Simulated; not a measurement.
# In2S3 (alpha (ferroelectric) quintuple layer): the gap up the ladder of methods, part 2 of 2

Aim: the gap of In2S3 (alpha (ferroelectric) quintuple layer) at several levels of theory on one structure, with the time that each takes.

Density functionals, hybrids and G0W0, plane waves, PAW. Known limits of the many-body steps: finite bands, screening cutoff and k mesh; no spin-orbit coupling in G0W0; d shells not analysed; screening cutoff under 40 eV in some runs; crude mesh.

So far. Step 5 (PBE0 on the 3×3×1 mesh): Over mesh and listed points the gap is 2.708 eV, from k = (0.000, 0.167, 0.000) to k = Γ. The least direct gap found is 2.775 eV, at k = Γ. On the 3×3×1 mesh alone the same run gives 2.775 eV, so that mesh misses an edge of PBE0: 2.775 − 2.708 = +0.067 eV. PBE0 against HSE06: 2.708 − 2.019 = +0.689 eV, with the same mesh, files and cutoff, and both edges at the same k points. The program's warnings for this run: xc potential rough in thin density.

In doubt: masses and optical values from hybrid runs of this build are listed as unsure, which bears on the screening that GW takes from such a start.

**7. G0W0@HSE06, 6×6×1 mesh, 266 empty bands, screening to 39 eV**

This step: G0W0 on HSE06, plane waves, PAW.

The input, input.yaml:

```yaml
crystal:
  lattice:
    - [3.9280832381, 0.0, 0.0]
    - [-1.9640416191, 3.4018198724, 0.0]
    - [0.0, 0.0, 36.0]
  atoms:
    - { symbol: S, position: [0.0, 0.0, 0.5887208904] }
    - { symbol: In, position: [0.3333333333, 0.6666666667, 0.5569093653] }
    - { symbol: S, position: [0.3333333333, 0.6666666667, 0.489955579] }
    - { symbol: In, position: [0.6666666667, 0.3333333333, 0.4447571059] }
    - { symbol: S, position: [0.0, 0.0, 0.4112791096] }
  periodic: [true, true, false]
kpoints:
  mp_grid: { grid: [6, 6, 1] }
hamiltonian:
  xc: hse06
scf:
  occupations: { method: fixed }
gw:
  n_empty_bands: 266
  ecut_chi: 39.0
  qp_bands: [v2, c2]
  qp_kpoints: band_edges
  screening: { model: contour_deformation }
```

Started as:

```console
> dft run input.yaml --threads 8 --pin off --max-ram 17510MiB --backend cpu --events-out ev --progress --plain --runs-dir out
```

Numbers of over 12 decimals in the logs are rounded to 6 here.

Output:

```text
[...]
Crystal: 5 atoms, lattice volume = 481.055 Å³
Basis set: ecut = 420 eV, 9529 PW (Γ)
Bands: 27, of which v1, the nominal top of the filled ones, is band 22 counted from 1 (21 counted from 0)
Symmetry: 6 space group operations
[...]
k-points: 7 of 36 (time reversal used)
[...]
SCF iter   1: F=—  HF=-13904.567995 eV  |F-HF|=—  |Δ(HF+E_count)|=         —  Δρ=8.67e-4  dr2=8.86e-3  ethr=1.77e-3  ⟨swp⟩=10.7  Hψ=996  notcnv=0
[...]
1    23     -4.1042   -10.0210    -2.8276   -13.7521  0.8061    -3.1889    -3.2008  root
     1    24     -2.6802    -9.8202    -3.0759   -13.8141  0.8034    -1.7479    -1.7623  root
[...]
6    21     -8.3613   -17.7458     2.1848   -15.5066  0.7662    -8.4158    -8.4157  root
     6    22     -7.1614   -17.7555     2.3452   -15.3685  0.7636    -7.2032    -7.2032  root
     6    23     -3.1544    -8.1194    -2.9865   -11.8821  0.8101    -2.3692    -2.3782  root
     6    24     -2.9032   -10.0831    -3.1692   -14.3001  0.7987    -1.8353    -1.8555  root
[key lines of the parts left out:]
Free energy (F): -13914.220342 eV
Fermi energy:    -6.965904 eV
```

Wall time 4.8 min (8 threads of Intel Xeon 6975P-C (Granite Rapids), shared host); peak memory 7.6 GiB.

This step gave:

| Item | Value |
| --- | --- |
| bands summed | 288 |
| plane waves in the screening matrix | 217 |
| G0W0 gap over the corrected points | 2.734 eV |
| k of the valence top | 0, 0.1667, 0 |
| k of the conduction bottom | 0, 0, 0 |
| starting gap on the mesh | 1.970 eV |
| Z at the valence top | 0.7770 |
| Z at the conduction bottom | 0.8147 |
| least direct G0W0 gap over the corrected points | 2.779 eV |

Over all 7 irreducible mesh points the G0W0 gap is 2.734 eV, from k = (0.000, 0.167, 0.000) to k = Γ. The HSE06 gap of this run on the mesh is 1.970 eV. The two states that bound the G0W0 gap lie that far apart at the start, so the correction of the gap is 2.734 − 1.970 = +0.764 eV. G0W0@HSE06 against G0W0@PBE with 288 bands (a further run, in the table below): 2.734 − 2.292 = +0.442 eV, with the same mesh, files and cutoffs, and both edges at the same k points.

**8. Gap and time by level**

Each gap is the least one over the points named; times are wall times on shared hosts, not benchmarks. A G0W0 time includes the run's own self-consistent start. Runs with listed points see these and the mesh alone, so an edge that moves elsewhere is missed. Rows marked * are further runs, not shown as steps, whose inputs differ from the G0W0 step on the same start in the columns given; solver thresholds can differ too.

```csv
level,mesh,"files, cutoff","bands summed, screening",points,gap (eV),valence top,conduction bottom,least direct gap (eV),time
PBE,6×6×1,"soft_2 PAW, 420 eV",-,mesh and path,1.163,"(0.000, 0.167, 0.000)",Γ,1.239,2.8 s
PBE+SOC,6×6×1,"soft_2 PAW, 420 eV",-,mesh and path,1.162,"(0.000, 0.167, 0.000)",Γ,1.213,22 s
HSE06,3×3×1,"soft_2 PAW, 420 eV",-,mesh and listed points,2.019,"(0.000, 0.167, 0.000)",Γ,2.077,31 s
PBE0,3×3×1,"soft_2 PAW, 420 eV",-,mesh and listed points,2.708,"(0.000, 0.167, 0.000)",Γ,2.775,42 s
G0W0@PBE*,6×6×1,"soft_2 PAW, 420 eV","116, 19.5 eV",all 7 irreducible mesh points,2.379,"(0.000, 0.167, 0.000)",Γ,2.455,17 s
G0W0@PBE*,6×6×1,"soft_2 PAW, 420 eV","288, 39 eV",all 7 irreducible mesh points,2.292,"(0.000, 0.167, 0.000)",Γ,2.367,74 s
G0W0@PBE,6×6×1,"soft_2 PAW, 420 eV","594, 65 eV",all 7 irreducible mesh points,2.320,"(0.000, 0.167, 0.000)",Γ,2.390,2.8 min
G0W0@PBE*,6×6×1,"soft_2 PAW, 420 eV","1073, 97.5 eV",all 7 irreducible mesh points,2.353,"(0.000, 0.167, 0.000)",Γ,2.420,14 min
G0W0@PBE*,3×3×1,"soft_2 PAW, 420 eV","288, 39 eV",all 3 irreducible mesh points,2.025,"(0.000, 0.333, 0.000)",Γ,2.039,15 s
G0W0@HSE06,6×6×1,"soft_2 PAW, 420 eV","288, 39 eV",all 7 irreducible mesh points,2.734,"(0.000, 0.167, 0.000)",Γ,2.779,4.8 min
```

**9. Summary of results**

```json
{
  "PBE, over mesh and path": "1.163 eV",
  "PBE+SOC, over mesh and path": "1.162 eV",
  "HSE06, over mesh and listed points": "2.019 eV",
  "PBE0, over mesh and listed points": "2.708 eV",
  "G0W0@PBE (594 bands, 6×6×1), over all 7 irreducible mesh points": "2.320 eV",
  "G0W0@HSE06, over all 7 irreducible mesh points": "2.734 eV",
  "known limits": "finite bands, screening cutoff and k mesh; no spin-orbit coupling in G0W0; d shells not analysed; screening cutoff under 40 eV in some runs; crude mesh"
}
```

What this shows: The rows run from 1.162 eV (PBE+SOC) to 2.734 eV (G0W0@HSE06). They differ in mesh, bands and screening cutoff of G0W0 and the points over which the gap was sought as well as in level, so only pairs that share these are like for like. PBE+SOC against PBE: 1.162 − 1.163 = −0.001 eV, with the same mesh, set of files (read in its fully relativistic form for the spin-orbit run) and cutoff, and both edges at the same k points. PBE0 against HSE06: 2.708 − 2.019 = +0.689 eV, with the same mesh, files and cutoff, and both edges at the same k points. G0W0@HSE06 against G0W0@PBE with 288 bands: 2.734 − 2.292 = +0.442 eV, with the same mesh, files and cutoffs, and both edges at the same k points. G0W0@PBE (594 bands, 6×6×1) moves the gap of its own start on the mesh by 2.320 − 1.163 = +1.157 eV, between the same two levels. Both edges that PBE shows over mesh and path lie at k points where levels were corrected. Levels at other points were not corrected, so a lower G0W0 gap elsewhere in the zone is not ruled out. G0W0@HSE06 moves the gap of its own start on the mesh by 2.734 − 1.970 = +0.764 eV, between the same two levels. Both edges that HSE06 shows over mesh and listed points lie at k points where levels were corrected. Levels at other points were not corrected, so a lower G0W0 gap elsewhere in the zone is not ruled out. What spin-orbit coupling does to the G0W0 levels was not computed, so no sum with the G0W0 gap is formed. For G0W0@PBE: from 116 bands and 19.5 eV to 1073 bands and 97.5 eV the gap moves by 2.353 − 2.379 = −0.026 eV (rung by rung 2.379, 2.292, 2.320, 2.353 eV); bands and screening cutoff rise together, so their parts are not told apart. A line in one over the bands through the two highest rungs gives 2.353 + (2.353 − 2.320) × 594 / (1073 − 594) = 2.394 eV, and through the pair below 2.320 + (2.320 − 2.292) × 288 / (594 − 288) = 2.346 eV. The two differ by 0.048 eV, not under the 0.030 eV asked, so the law does not hold well over these rungs and the limit is not known. The other G0W0 rows are shown at one basis each (288 bands), so their distance from the limit is not known here. With the 3×3×1 mesh in place of the 6×6×1 mesh and all else as in the G0W0@PBE row with 288 bands, the gap differs by 2.025 − 2.292 = −0.267 eV, and that of the start by 1.227 − 1.163 = +0.064 eV; an edge lies at another k point, so this need not be the shift of one pair of states. The G0W0 runs are scalar-relativistic. One-shot GW is known to converge slowly in bands for compounds with shallow d shells. The cell holds In; the filling of the d shell and its place against the gap were not analysed here. G0W0 is shown with one set of atomic data (soft_2 PAW), so the error from the files is not known here. A screening cutoff under 40 eV is crude: G0W0@HSE06 with 288 bands at 39 eV, G0W0@PBE with 116 bands at 19.5 eV and G0W0@PBE with 288 bands at 39 eV. The 3×3×1 mesh is crude for this cell: the images of its supercell lie only 12 Å apart.

[Paths, hosts, dates, memory and timing lines, banners, echoed tables and standing remarks are left out of the program output.]

[Logs are printed without paths, hosts, clocks, repeated set-up lines and the standing remarks that a program may print on its own settings, such as how far it seeks lower states.]

[Runs of the session that timed out or met a known fault of the program may be left out.]

[Cells called generated may have been cut or substituted from an entry of the Crystallography Open Database or the Materials Project.]

[Hosts, paths, dates, database ids (printed as entryN), source tags and the programs' standing remarks are cut or masked in the printed files.]
